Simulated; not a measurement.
# Photoemission of amorphous SiO, part 2 of 3

Wanted: XPS lines and valence band of amorphous SiO, from a random start taken through short hot and cool dynamics.

DFT, PBE, plane-wave PAW, scalar-relativistic; PAW set soft_1.

So far. Step 5 (Dynamics at 300 K): Beyond half the shortest lattice vector, 4.2 Å, g(r) counts periodic images.

### Step 6. Relaxation

The quenched cell is relaxed to a local minimum.

input.yaml

```yaml
crystal:
  lattice:
    - [8.4942445963, 0.0, 0.0]
    - [0.0, 8.4942445963, 0.0]
    - [0.0, 0.0, 8.4942445963]
  atoms:
    - { symbol: Si, position: [0.8331609913, 0.6141579977, 0.7512239313] }
    - { symbol: Si, position: [-0.1057433955, 0.5462574456, 0.4234329789] }
    - { symbol: Si, position: [0.5821134537, 0.416506923, 1.1273358939] }
    - { symbol: Si, position: [0.4568278707, 1.2176095135, 0.6229746007] }
    - { symbol: Si, position: [0.3795793387, 0.6844379749, 1.1099846077] }
    - { symbol: Si, position: [0.32129687, 0.6643648653, 0.6175836761] }
    - { symbol: Si, position: [0.5899404745, 0.8840362125, 0.5672098863] }
    - { symbol: Si, position: [0.4704282491, 0.7090595846, 0.3801395739] }
[... 24 atom lines left out ...]
    - { symbol: O, position: [0.1598729031, 0.7663156329, 0.5885739179] }
    - { symbol: O, position: [-0.0438948505, 0.5938809844, 0.9147464005] }
    - { symbol: O, position: [-0.0245742215, 0.5358442719, 0.2353532652] }
    - { symbol: O, position: [0.3905966528, 0.4877353277, 0.11862814] }
kpoints:
  mp_grid: { grid: [2, 2, 2] }
scf:
  occupations: { method: fermi_dirac, width: 0.03 }
  n_extra_bands: 26
hamiltonian:
  xc: pbe
  pseudopotentials: { kind: paw, paw: { folder: soft_1 } }
output:
  forces: true
relax:
  f_tol: 0.05
  max_steps: 60
```

Run with:

```sh
$ dft run input.yaml --threads 8 --pin off --max-ram 23552MiB --backend cpu --events-out ev --progress --plain --runs-dir out
```

Elapsed: 53 s, on 8 threads of Arm Neoverse V2, shared host; peak memory 2.7 GiB.

The steps of the relaxation:

| step | energy less that of the first step (eV) | largest force component (eV/Å) |
| --- | --- | --- |
| 1 | 0.0000 | 2.6775 |
| 2 | -0.9715 | 1.5065 |
| 3 | -1.3839 | 0.6470 |
| 4 | -1.5415 | 0.3961 |
| 5 | -1.5974 | 0.2526 |
| 6 | -1.6237 | 0.3530 |
| 7 | -1.6636 | 0.1456 |
| 8 | -1.6958 | 0.1838 |
| 9 | -1.6971 | 0.5202 |
| 10 | -1.7309 | 0.0839 |
| 11 | -1.6028 | 0.3965 |
| 12 | -1.7412 | 0.1742 |
| 13 | -1.7441 | 0.1254 |
| 14 | -1.7317 | 0.3261 |
| 15 | -1.7481 | 0.0406 |

Relaxation steps 11, 14 were tried and not accepted.

The atoms that moved most (Å):

| atom | dx | dy | dz | length |
| --- | --- | --- | --- | --- |
| O30 | 0.166 | 0.172 | 0.595 | 0.641 |
| Si11 | 0.353 | -0.278 | -0.255 | 0.516 |
| Si12 | 0.144 | -0.009 | 0.349 | 0.378 |
| O22 | 0.182 | 0.048 | 0.265 | 0.325 |
| O19 | 0.212 | 0.233 | 0.054 | 0.319 |
| O24 | -0.175 | 0.183 | -0.127 | 0.284 |
| Si7 | -0.258 | -0.034 | 0.112 | 0.283 |
| O23 | -0.114 | 0.250 | -0.066 | 0.283 |

This step gave:

| Quantity | Value |
| --- | --- |
| free energy | -21673.6268 eV |
| energy at zero smearing | -21673.6265 eV |
| smearing term TS | 6.71e-4 eV |
| Fermi energy | 4.564 eV |
| gap by band count | 0.3296 eV |

The relaxation ends 49 meV an atom lower, with a largest force component of 0.041 eV/Å.

### Step 7. Valence states

The base run gives the projected DOS, from which the spectra are built.

input.yaml

```yaml
crystal:
  lattice:
    - [8.4942445963, 0.0, 0.0]
    - [0.0, 8.4942445963, 0.0]
    - [0.0, 0.0, 8.4942445963]
  atoms:
    - { symbol: Si, position: [0.8322231138, 0.6126695241, 0.7635908826] }
    - { symbol: Si, position: [-0.0956883886, 0.525255929, 0.4195149888] }
    - { symbol: Si, position: [0.5839277962, 0.4149876528, 1.1329249309] }
    - { symbol: Si, position: [0.4555385272, 1.2121766675, 0.6315562039] }
    - { symbol: Si, position: [0.3750773054, 0.6757722391, 1.1240061242] }
    - { symbol: Si, position: [0.3029394857, 0.6770659345, 0.6143277576] }
    - { symbol: Si, position: [0.5595957678, 0.8800531349, 0.5803658687] }
    - { symbol: Si, position: [0.4697826155, 0.6928086357, 0.3913014936] }
[... 24 atom lines left out ...]
    - { symbol: O, position: [0.1495373073, 0.7885629118, 0.5813615211] }
    - { symbol: O, position: [-0.0356442913, 0.5930478413, 0.9126508607] }
    - { symbol: O, position: [-0.0253378193, 0.5366213363, 0.2301644018] }
    - { symbol: O, position: [0.3986379999, 0.4806542163, 0.1040020162] }
kpoints:
  mp_grid: { grid: [2, 2, 2] }
scf:
  occupations: { method: fermi_dirac, width: 0.03 }
  n_extra_bands: 30
hamiltonian:
  xc: pbe
  pseudopotentials: { kind: paw, paw: { folder: soft_1 } }
output:
  forces: true
  stress: true
  dos:
    projected:
      site_lists:
        Si: [0, 1, 2, 3, 4, 5, 6, 7, 8, 9, 10, 11, 12, 13, 14, 15, 16, 17]
        O: [18, 19, 20, 21, 22, 23, 24, 25, 26, 27, 28, 29, 30, 31, 32, 33, 34, 35]
    de: 0.05
    e_range: [-30, 12]
    method: { smearing: { sigma: 0.15, scheme: gaussian } }
  write_density: true
  write_potential: true
  elf: true
  volumetric_format: npy
```

Run time: 9.5 s. Hardware: 8 threads; peak memory 2.7 GiB.

This step gave:

| Quantity | Value |
| --- | --- |
| pressure | -0.4293 GPa |
| gap on the k-mesh | 0.3296 eV |
| zero of energy | valence-band maximum |
| share of occupied states in no projected shell | 0.0133 of the occupied states in the window |

The DOS has structure finer than the step of the table below, so its rows give means over 1 eV, whole bins alone (the curve runs from -23.8 to 5.73 eV). Peaks (eV: height): total -20.3: 31.6, -5.5: 26.8, -3.7: 28.0, 5.2: 15.9; O 2p -7.7: 9.11, -3.7: 23.6; Si 3p -1.5: 8.62, 3.1: 8.84, 4.8: 7.94, 5.2: 8.24; Si 3s -21.3: 2.35, -11.3: 4.76, -10.2: 3.72, -9.4: 3.16; O 2s -21.3: 8.91, -20.3: 24.5.

The DOS by E, zero at the valence-band maximum; means over each step; values in states/eV/cell:

| E (eV) | total | O 2p | Si 3p | Si 3s | O 2s |
| --- | --- | --- | --- | --- | --- |
| -23 | 0 | 0 | 0 | 0 | 0 |
| -22 | 3.72 | 0.0689 | 0.303 | 0.897 | 2.40 |
| -21 | 14.1 | 0.199 | 1.98 | 1.81 | 10.0 |
| -20 | 18.1 | 0.143 | 3.08 | 0.600 | 14.2 |
| -19 | 8.5e-4 | 0 | 1.4e-4 | 1.1e-5 | 6.9e-4 |
| -18 | 0 | 0 | 0 | 0 | 0 |
| -17 | 0 | 0 | 0 | 0 | 0 |
| -16 | 0 | 0 | 0 | 0 | 0 |
| -15 | 0 | 0 | 0 | 0 | 0 |
| -14 | 0 | 0 | 0 | 0 | 0 |
| -13 | 0 | 0 | 0 | 0 | 0 |
| -12 | 0.221 | 0.114 | 0.0109 | 0.0892 | 0.00359 |
| -11 | 8.18 | 4.13 | 0.569 | 3.19 | 0.197 |
| -10 | 8.13 | 3.99 | 0.966 | 2.86 | 0.234 |
| -9 | 9.82 | 5.63 | 1.66 | 2.19 | 0.234 |
| -8 | 12.2 | 7.79 | 2.70 | 1.25 | 0.298 |
| -7 | 11.0 | 6.43 | 3.37 | 0.740 | 0.323 |
| -6 | 16.4 | 11.2 | 3.59 | 0.873 | 0.453 |
| -5 | 25.1 | 19.5 | 3.67 | 1.16 | 0.428 |
| -4 | 25.2 | 21.0 | 2.46 | 1.16 | 0.238 |
| -3 | 11.6 | 7.63 | 2.33 | 1.29 | 0.104 |
| -2 | 8.72 | 2.40 | 4.49 | 1.46 | 0.116 |
| -1 | 5.54 | 1.34 | 3.54 | 0.420 | 0.0498 |
| 0 | 3.43 | 0.444 | 2.38 | 0.424 | 0.0554 |
| 1 | 3.47 | 0.356 | 2.11 | 0.573 | 0.165 |
| 2 | 8.25 | 0.755 | 5.16 | 1.17 | 0.402 |
| 3 | 11.6 | 0.969 | 6.76 | 1.62 | 0.621 |
| 4 | 10.8 | 0.808 | 5.78 | 1.51 | 0.631 |
| 5 | 13.8 | 0.951 | 7.15 | 1.58 | 0.828 |

Simulated valence spectra by photon energy, shown to 13 eV, since a deeper line would dwarf them at some energies; the 100 % can be that line's tail at the edge; this run's widths, added to any smearing of the DOS itself: Gaussian 0.1 eV, Lorentzian 0.1 eV. The intensity by binding energy, zero at the valence-band maximum; values in % of the maximum within 13 eV:

| binding energy (eV) | 21.2 eV | 60 eV | 150 eV | 1486.7 eV | 9251.7 eV |
| --- | --- | --- | --- | --- | --- |
| -1 | 0.242 | 0.269 | 0.319 | 0.570 | 0.383 |
| 0 | 2.11 | 2.91 | 4.46 | 11.6 | 7.99 |
| 1 | 6.05 | 7.55 | 10.4 | 20.5 | 11.4 |
| 2 | 11.2 | 13.5 | 18.2 | 48.8 | 40.7 |
| 3 | 24.3 | 25.4 | 27.7 | 44.8 | 34.2 |
| 4 | 90.4 | 90.6 | 91.0 | 81.9 | 39.2 |
| 5 | 83.0 | 84.0 | 86.2 | 86.9 | 43.6 |
| 6 | 50.3 | 52.2 | 56.1 | 70.2 | 39.0 |
| 7 | 32.3 | 34.3 | 38.3 | 54.9 | 32.4 |
| 8 | 35.9 | 37.5 | 40.7 | 59.7 | 40.9 |
| 9 | 22.3 | 23.7 | 26.7 | 57.0 | 50.9 |
| 10 | 18.5 | 20.6 | 24.7 | 76.5 | 77.9 |
| 11 | 17.0 | 19.9 | 23.5 | 73.3 | 76.2 |
| 12 | - | 0.802 | 0.949 | 2.72 | 2.68 |

Maxima picked by a test of local sharpness, so broad peaks and shoulders can be missing; peaks within 0.45 eV of a curve's cut are left out. Valence peaks, by row, the first 40 of 68 rows:

| photon energy (eV) | binding energy (eV) | height (% of the maximum within 13 eV) | main shell | its share (%) |
| --- | --- | --- | --- | --- |
| 21.2 | 10.55 | 18.86 | O 2p | 95.38 |
| 21.2 | 10.15 | 19.94 | O 2p | 95.11 |
| 21.2 | 9.347 | 28.56 | O 2p | 96.41 |
| 21.2 | 8.097 | 37.5 | O 2p | 97.4 |
| 21.2 | 7.647 | 39.47 | O 2p | 97.5 |
| 21.2 | 7.197 | 35.17 | O 2p | 96.82 |
| 21.2 | 5.347 | 88.87 | O 2p | 98.57 |
| 21.2 | 4.647 | 92.87 | O 2p | 98.82 |
| 21.2 | 3.647 | 100 | O 2p | 99.13 |
| 21.2 | 2.797 | 23.09 | O 2p | 95.66 |
| 21.2 | 1.497 | 16.51 | O 2p | 87.52 |
| 21.2 | 0.8971 | 6.287 | O 2p | 84.88 |
| 60 | 21.2 | 20.62 | O 2s | 82.84 |
| 60 | 20.25 | 49.72 | O 2s | 89.76 |
| 60 | 11.25 | 26.07 | O 2p | 86.18 |
| 60 | 10.55 | 21.12 | O 2p | 84.14 |
| 60 | 10.15 | 22.31 | O 2p | 83.55 |
| 60 | 9.347 | 30.83 | O 2p | 87.54 |
| 60 | 8.097 | 39.37 | O 2p | 90.85 |
| 60 | 7.647 | 41.14 | O 2p | 91.59 |
| 60 | 7.197 | 37.35 | O 2p | 89.29 |
| 60 | 5.397 | 90.54 | O 2p | 94.67 |
| 60 | 4.647 | 93.69 | O 2p | 95.91 |
| 60 | 3.647 | 100 | O 2p | 97.06 |
| 60 | 2.797 | 24.78 | O 2p | 87.3 |
| 60 | 1.497 | 20.2 | O 2p | 70.04 |
| 150 | 21.2 | 60.85 | O 2s | 88.7 |
| 150 | 20.25 | 151 | O 2s | 93.37 |
| 150 | 11.25 | 30.42 | O 2p | 70.72 |
| 150 | 10.55 | 25.35 | O 2p | 67.14 |
| 150 | 10.15 | 26.93 | O 2p | 66.28 |
| 150 | 9.347 | 35.35 | O 2p | 73.12 |
| 150 | 8.147 | 43.28 | O 2p | 78.88 |
| 150 | 7.647 | 44.46 | O 2p | 81.19 |
| 150 | 7.197 | 41.68 | O 2p | 76.63 |
| 150 | 5.397 | 93.99 | O 2p | 87.36 |
| 150 | 4.647 | 95.33 | O 2p | 90.28 |
| 150 | 3.647 | 100 | O 2p | 92.97 |
| 150 | 2.747 | 28.27 | O 2p | 72.26 |
| 150 | 1.497 | 27.32 | O 2p | 49.6 |

The intensity has structure finer than the step of the table below, so its rows give means over 1 eV, whole bins alone (the curve runs from -23.8 to 1.43 eV). Peaks (eV: height): Si K-beta -20.3: 68.6, -5.6: 80.7, -1.6: 99.6; Si K-beta, E along x -20.4: 67.3, -5.7: 78.5, -1.6: 101; Si K-beta, E along y -20.3: 71.5, -5.5: 85.0, -1.5: 86.8; Si K-beta, E along z -20.3: 68.6, -7.1: 77.8, -5.6: 79.8, -1.5: 111; Si L2,3 -21.3: 57.6, -11.3: 98.0, -9.4: 76.5, -1.8: 47.0.

Shapes are the site's partial DOS without matrix elements, which overweights lines from ligand s bands. Table of intensity by emission energy less the core level's binding energy, zero at the valence-band maximum; means over each step; 7 of 9 lines; values in % of the unpolarised maximum:

| emission energy less the core level's binding energy (eV) | Si K-beta | Si K-beta, E along x | Si K-beta, E along y | Si K-beta, E along z | Si L2,3 | O K | O K, E along x |
| --- | --- | --- | --- | --- | --- | --- | --- |
| -23 | 2.00 | 2.01 | 2.16 | 1.82 | 0.0899 | 0.0563 | 0.0567 |
| -22 | 10.2 | 10.4 | 11.5 | 8.83 | 24.2 | 0.401 | 0.412 |
| -21 | 38.9 | 41.3 | 41.0 | 34.5 | 47.9 | 0.964 | 0.981 |
| -20 | 49.2 | 45.6 | 52.3 | 49.5 | 16.6 | 0.721 | 0.641 |
| -19 | 6.40 | 5.79 | 6.91 | 6.51 | 0.0935 | 0.0992 | 0.0971 |
| -18 | 1.92 | 1.83 | 2.01 | 1.90 | 0.0359 | 0.0929 | 0.0922 |
| -17 | 1.15 | 1.13 | 1.18 | 1.15 | 0.0278 | 0.109 | 0.108 |
| -16 | 0.943 | 0.933 | 0.944 | 0.951 | 0.0283 | 0.135 | 0.134 |
| -15 | 0.936 | 0.932 | 0.918 | 0.959 | 0.0348 | 0.177 | 0.176 |
| -14 | 1.09 | 1.08 | 1.05 | 1.13 | 0.0515 | 0.253 | 0.251 |
| -13 | 1.50 | 1.49 | 1.43 | 1.59 | 0.101 | 0.428 | 0.424 |
| -12 | 3.46 | 3.37 | 3.27 | 3.75 | 5.56 | 2.54 | 2.55 |
| -11 | 12.5 | 11.9 | 11.6 | 14.1 | 82.6 | 18.5 | 18.0 |
| -10 | 22.1 | 20.0 | 20.6 | 25.8 | 77.4 | 20.3 | 19.1 |
| -9 | 35.1 | 32.0 | 35.1 | 38.2 | 57.9 | 27.3 | 25.6 |
| -8 | 54.2 | 58.1 | 49.6 | 54.8 | 33.7 | 36.9 | 42.8 |
| -7 | 66.4 | 72.1 | 55.8 | 71.3 | 20.0 | 32.9 | 34.4 |
| -6 | 71.5 | 74.7 | 70.6 | 69.4 | 23.4 | 55.2 | 52.9 |
| -5 | 71.8 | 69.4 | 74.8 | 71.2 | 31.0 | 91.6 | 82.0 |
| -4 | 53.6 | 56.0 | 54.1 | 50.7 | 31.2 | 96.3 | 102 |
| -3 | 53.7 | 60.8 | 49.3 | 50.8 | 34.6 | 40.0 | 41.2 |
| -2 | 83.6 | 91.7 | 71.4 | 87.6 | 39.0 | 13.4 | 14.2 |
| -1 | 69.0 | 66.9 | 63.5 | 76.7 | 12.1 | 7.12 | 7.42 |
| 0 | 28.6 | 31.8 | 29.7 | 24.3 | 5.74 | 1.82 | 1.79 |

Shapes are the site's partial DOS without matrix elements, which overweights lines from ligand s bands. Emission peaks, by row, the first 40 of 54 rows:

| line | energy (eV) | height (%) |
| --- | --- | --- |
| Si K-beta | -20.3 | 68.82 |
| Si K-beta | -7.097 | 69.18 |
| Si K-beta | -5.547 | 80.73 |
| Si K-beta | -1.547 | 100 |
| Si K-beta, E along x | -20.4 | 67.31 |
| Si K-beta, E along x | -7.347 | 74.04 |
| Si K-beta, E along x | -5.697 | 78.53 |
| Si K-beta, E along x | -1.547 | 101.1 |
| Si K-beta, E along x | -0.3471 | 45.61 |
| Si K-beta, E along y | -20.25 | 71.5 |
| Si K-beta, E along y | -7.147 | 56.84 |
| Si K-beta, E along y | -5.497 | 84.96 |
| Si K-beta, E along y | -1.497 | 87.27 |
| Si K-beta, E along z | -20.25 | 68.69 |
| Si K-beta, E along z | -7.047 | 77.88 |
| Si K-beta, E along z | -5.547 | 79.95 |
| Si K-beta, E along z | -1.497 | 111.9 |
| Si L2,3 | -21.3 | 57.88 |
| Si L2,3 | -20.6 | 45.79 |
| Si L2,3 | -11.25 | 100 |
| Si L2,3 | -10.2 | 89.36 |
| Si L2,3 | -9.397 | 76.77 |
| Si L2,3 | -8.697 | 50.6 |
| Si L2,3 | -2.647 | 40.74 |
| Si L2,3 | -1.797 | 47.45 |
| O K | -11.2 | 20.77 |
| O K | -10.15 | 19.7 |
| O K | -9.347 | 27.45 |
| O K | -7.647 | 38.8 |
| O K | -5.347 | 90.78 |
| O K | -4.547 | 96.38 |
| O K | -3.747 | 100 |
| O K | -1.497 | 13.73 |
| O K, E along x | -11.2 | 21.19 |
| O K, E along x | -9.347 | 26.78 |
| O K, E along x | -7.997 | 45.8 |
| O K, E along x | -7.697 | 45.93 |
| O K, E along x | -5.397 | 84.39 |
| O K, E along x | -3.847 | 109.8 |
| O K, E along x | -1.497 | 15.3 |

Electrostatic potential energy in the ab plane at fractional z = 0.111, with atoms of Si and O within 0.2 Å of it. With pseudopotentials it is smooth inside the atoms' cores, unlike the true potential.

Values in eV, 13 rows by 16 columns, each cell a mean:
```
  5   8   9   8   8   8   8   9   9   9   9   8   5  -4 -12  -4
  6   8   9   9   8   7   7   7   8   8   8   8   7 -10 -27 -13
  0   3  -2  -7   2  -2  -4   3   6   6   6   7   8 -13 -33 -22
-27 -16 -28 -34 -19 -27 -26 -16   2   5   5   7   8   5  -7 -25
-24 -22  -8 -11 -10 -27 -23 -18   2   4  -6  -9   6   6  -7 -29
-14  -3   5   7   3  -9 -22  -6   2   0 -26 -29   1   7   3  -9
  6   7   8   8   8 -16 -34 -24 -14 -23 -18  -4   7   9   8   6
  9   8   8   8   8   1 -15 -11 -27 -18 -27  -3   6   8   9   9
  8   6   3   1   4   7   7   3 -11 -20 -11   2   6   8   9   9
  7   1 -19 -25 -16   3   7   7   5   4   5   6   7   8   8   9
-10 -11 -27 -15 -25   0   8   8   8   8   7   7   7   8   8   4
-34 -27 -10 -18  -7   5   8   9   9   9   7  -4   1   4   2 -13
-13  -3   6   5   6   8   9   9   9   9   8   0   1  -5 -13  -8
```
Columns run along a (8.5 Å; values clipped at the 3rd and 97th percentile), rows up along b (8.5 Å). Atoms in or near the plane, at fractional coordinates: Si at (0.58, 0.41), Si at (0.38, 0.68), Si at (0.21, 0.19), Si at (0.00, 0.66), O at (0.90, 0.82), O at (0.03, 0.10), O at (0.19, 0.72), O at (0.40, 0.48).

ELF in the ab plane at fractional z = 0.111, with atoms of Si and O within 0.2 Å of it. It is the smooth field of the valence electrons, not physical close to the nuclei.

Ten even steps from '0' (0.00) to '9' (0.99), each cell a mean:
```
222100000000000243212322
100000000000000000025764
300011100111100000157777
510355311344311000377557
513688632577532100378558
426877752488642100157888
237756862467631221014665
227877852445422565301221
214777631223214788620122
322343224663116778830134
531000147876226877830145
431000267567525887620134
320000378558622554300123
100000168878522222000012
000000025765335553100000
000122101222368885200000
001344541001489975100000
222245786200377642000002
654247899710133211100025
887438999930000134420047
668636999940001477751158
557646999940003788862268
777535899720004788763258
776312565200003677642135
```
Columns run along a (8.5 Å), rows up along b (8.5 Å). Atoms in or near the plane, at fractional coordinates: Si at (0.58, 0.41), Si at (0.38, 0.68), Si at (0.21, 0.19), Si at (0.00, 0.66), O at (0.90, 0.82), O at (0.03, 0.10), O at (0.19, 0.72), O at (0.40, 0.48).

Valence density in the ab plane at fractional z = 0.111, with atoms of Si and O within 0.2 Å of it. It is the smooth field of the valence electrons, not physical close to the nuclei.

Ten steps, logarithmic in the rise over the least value, from '_' (0.0 e/Å³) to '@' (6.9 e/Å³), each cell a mean:
```
--::....______________________..::::::::--------
::..______________________________....--==++++==
--..____..__________________________..==**%%##++
==::..::::::::............__________::++%%@@@@##
==::--==++++==--::::::::::....____..::==%%@@@@##
==--==##%%%%**==--------::::..........--**####**
----++%%@@@@##++------==--::::::::::..::--==++==
::--++##%%%%**++--::------::--======::..::------
----==++**++++==--------::::==**##**==::..::----
==--------------==++++==----++##@@%%++--..::--==
==--::......::==**####++----++##%%%%++::..::--==
--::..______::==##@@@@##==--==******==::....::--
::..________::++%%@@@@##++----======::..__....::
..__________..==**%%%%**==--::----::..________..
________......::--======----------::..__________
______..::::::..::::::::----====--::..__________
____..::------::........::--------::..__________
..::::----------::..__....::::::::....__________
--------::------::..______....::::....______..::
****++==------==--..________..::::--::::....::==
@@@@##++----==--::..________..::==++==--::::==##
@@@@##++--------::..________..--++****==----==##
%%%%**==::::::....__________..--++**++==----==**
++++==::......______________..::======----::--==
```
Columns run along a (8.5 Å), rows up along b (8.5 Å). Atoms in or near the plane, at fractional coordinates: Si at (0.58, 0.41), Si at (0.38, 0.68), Si at (0.21, 0.19), Si at (0.00, 0.66), O at (0.90, 0.82), O at (0.03, 0.10), O at (0.19, 0.72), O at (0.40, 0.48).

The spectra weight each projected shell by its atomic cross section (Dirac–Hartree–Slater) and angular factor, for linear light with the analyser at 54.7° from the polarisation. Broadening, on top of any smearing of the DOS itself: a Gaussian of 0.1 eV and a Lorentzian of 0.1 eV plus 0 times the binding energy (full widths), Fermi edge at 300 K. Curves are cut 10 eV under the photon energy, above any shell that the free atom's threshold puts out of reach, or at the lower edge of the window: 11.2 eV at 21.2 eV, 23.8 eV at 60 eV, 23.8 eV at 150 eV, 23.8 eV at 1486.7 eV and 23.8 eV at 9251.7 eV. Dipole terms alone, which is rough above 3 keV; no background, satellites or final-state effects.

Share of each shell in the spectrum's area (%), by photon energy:

| shell | 21.2 eV | 60 eV | 150 eV | 1486.7 eV | 9251.7 eV |
| --- | --- | --- | --- | --- | --- |
| O 2s | 0.0 | 11.8 | 28.2 | 58.3 | 56.8 |
| O 2p | 97.4 | 80.5 | 58.5 | 12.2 | 2.0 |
| Si 3s | 0.8 | 2.9 | 5.3 | 22.8 | 39.1 |
| Si 3p | 1.8 | 4.8 | 8.0 | 6.7 | 2.1 |

Cross sections used, in Mb an electron:

| shell | 21.2 eV | 60 eV | 150 eV | 1486.7 eV | 9251.7 eV |
| --- | --- | --- | --- | --- | --- |
| O 2s | - | 0.41 | 0.15 | 9.4e-4 | 4.8e-6 |
| O 2p | 2.7 | 0.89 | 0.098 | 6.3e-5 | 5.3e-8 |
| Si 3s | 0.13 | 0.15 | 0.041 | 5.3e-4 | 4.8e-6 |
| Si 3p | 0.15 | 0.13 | 0.034 | 8.8e-5 | 1.4e-7 |

The largest force component on a free atom is 0.041 eV/Å, a little over the usual target of 0.03 eV/Å.

(Continued in part 3 of 3.)

[Logs are printed without paths, hosts, clocks, repeated set-up lines and the standing remarks that a program may print on its own settings, such as how far it seeks lower states.]

[Hosts, paths, dates, database ids (printed as entryN), source tags and the programs' standing remarks are cut or masked in the printed files.]

[Maps of the electrostatic potential energy from the program leave out the sawtooth potential of an applied field or a dipole correction, so their vacuum need not be flat; work functions include it.]
